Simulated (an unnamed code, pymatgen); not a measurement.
## Simulating diffraction from YV3

Aim: the powder lines of YV3, from the structure by a short script. The structure is made up (other elements in a known structure type) and was relaxed with DFT (PBEsol) in that symmetry; it need not be stable.

Library: pymatgen 2026.9.24; kinematic powder neutron diffraction, constant wavelength, bound coherent scattering lengths of natural elements, Lorentz factor 1/(sin² θ cos θ), nuclear scattering alone.

## Run 1: neutrons of λ = 1.494 Å

sample.cif:

```cif
data_sample
_cell_length_a 4.05376
_cell_length_b 4.05376
_cell_length_c 4.05376
_cell_angle_alpha 90.0000
_cell_angle_beta 90.0000
_cell_angle_gamma 90.0000
_space_group_name_H-M_alt 'Pm-3m'
_space_group_IT_number 221
loop_
_space_group_symop_operation_xyz
  'x,y,z'
  '-x,-y,-z'
  '-y,x,z'
  'y,-x,-z'
  '-x,-y,z'
  'x,y,-z'
  'y,-x,z'
  '-y,x,-z'
  'x,-y,-z'
  '-x,y,z'
  '-y,-x,-z'
  'y,x,z'
  '-x,y,-z'
  'x,-y,z'
  'y,x,-z'
  '-y,-x,z'
  'z,x,y'
  '-z,-x,-y'
  'z,-y,x'
  '-z,y,-x'
  'z,-x,-y'
  '-z,x,y'
  'z,y,-x'
  '-z,-y,x'
  '-z,x,-y'
  'z,-x,y'
  '-z,-y,-x'
  'z,y,x'
  '-z,-x,y'
  'z,x,-y'
  '-z,y,x'
  'z,-y,-x'
  'y,z,x'
  '-y,-z,-x'
  'x,z,-y'
  '-x,-z,y'
  '-y,z,-x'
  'y,-z,x'
  '-x,z,y'
  'x,-z,-y'
  '-y,-z,x'
  'y,z,-x'
  '-x,-z,-y'
  'x,z,y'
  'y,-z,-x'
  '-y,z,x'
  'x,-z,y'
  '-x,z,-y'
loop_
_atom_site_label
_atom_site_type_symbol
_atom_site_fract_x
_atom_site_fract_y
_atom_site_fract_z
_atom_site_occupancy
  Y1 Y 0.000000 0.000000 0.000000 1
  V1 V 0.500000 0.000000 0.500000 1
```

Contents of run.py:

```python
from pymatgen.analysis.diffraction.neutron import NDCalculator
from pymatgen.io.cif import CifParser

s = CifParser("sample.cif", occupancy_tolerance=1.01).parse_structures(primitive=False)[0]
print(s.composition.formula, "|", len(s), "sites | density %.3f g/cm^3" % s.density)
calc = NDCalculator(wavelength=1.494)
pat = calc.get_pattern(s, two_theta_range=(5, 120))
print("2theta      d       I   hkl x multiplicity")
for tt, d, i, hkls in zip(pat.x, pat.d_hkls, pat.y, pat.hkls):
    if i >= 0.1:
        print("%7.3f %7.4f %7.2f  " % (tt, d, i) + " ".join("(" + " ".join(map(str, h["hkl"])) + ")x%d" % h["multiplicity"] for h in hkls))
```

```console
$ python run.py
```

```text
Y1 V3 | 4 sites | density 6.026 g/cm^3
2theta      d       I   hkl x multiplicity
 21.238  4.0538   98.23  (1 0 0)x6
 30.212  2.8664  100.00  (1 1 0)x12
 37.226  2.3404   29.85  (1 1 1)x8
 43.252  2.0269   17.12  (2 0 0)x6
 48.667  1.8129   84.77  (2 1 0)x24
 53.664  1.6549   72.13  (2 1 1)x24
 62.826  1.4332   18.64  (2 2 0)x12
 67.121  1.3513   64.37  (2 2 1)x24 (3 0 0)x6
 71.285  1.2819   47.52  (3 1 0)x24
 75.348  1.2223   29.24  (3 1 1)x24
 79.337  1.1702    9.19  (2 2 2)x8
 83.274  1.1243   39.75  (3 2 0)x24
 87.179  1.0834   76.17  (3 2 1)x48
 94.969  1.0134    5.89  (4 0 0)x6
 98.889  0.9832   69.88  (3 2 2)x24 (4 1 0)x24
102.852  0.9555   51.61  (3 3 0)x12 (4 1 1)x24
106.879  0.9300   22.49  (3 3 1)x24
110.994  0.9064   22.47  (4 2 0)x24
115.225  0.8846   68.66  (4 2 1)x48
119.610  0.8643   34.90  (3 3 2)x24
```

Run time: 1.2 s on 4 threads of Intel(R) Xeon(R) Platinum 8375C CPU @ 2.90GHz (Ice Lake) (shared host), peak memory 0.16 GiB.

20 lines are printed; the strongest is 110 at 30.21° (d = 2.866 Å).

**Reading.** The cell of run 1 is cubic, Pm-3m. In the true structure no condition holds for general hkl: the lattice is primitive. The space group sets no further condition on zones or rows. Absences alone leave P23, Pm-3, P432, P-43m and Pm-3m; intensities must choose among them.

[Logs are printed without paths, hosts, clocks, repeated set-up lines and the standing remarks that a program may print on its own settings, such as how far it seeks lower states.]

[A formula made up here can match a known compound.]
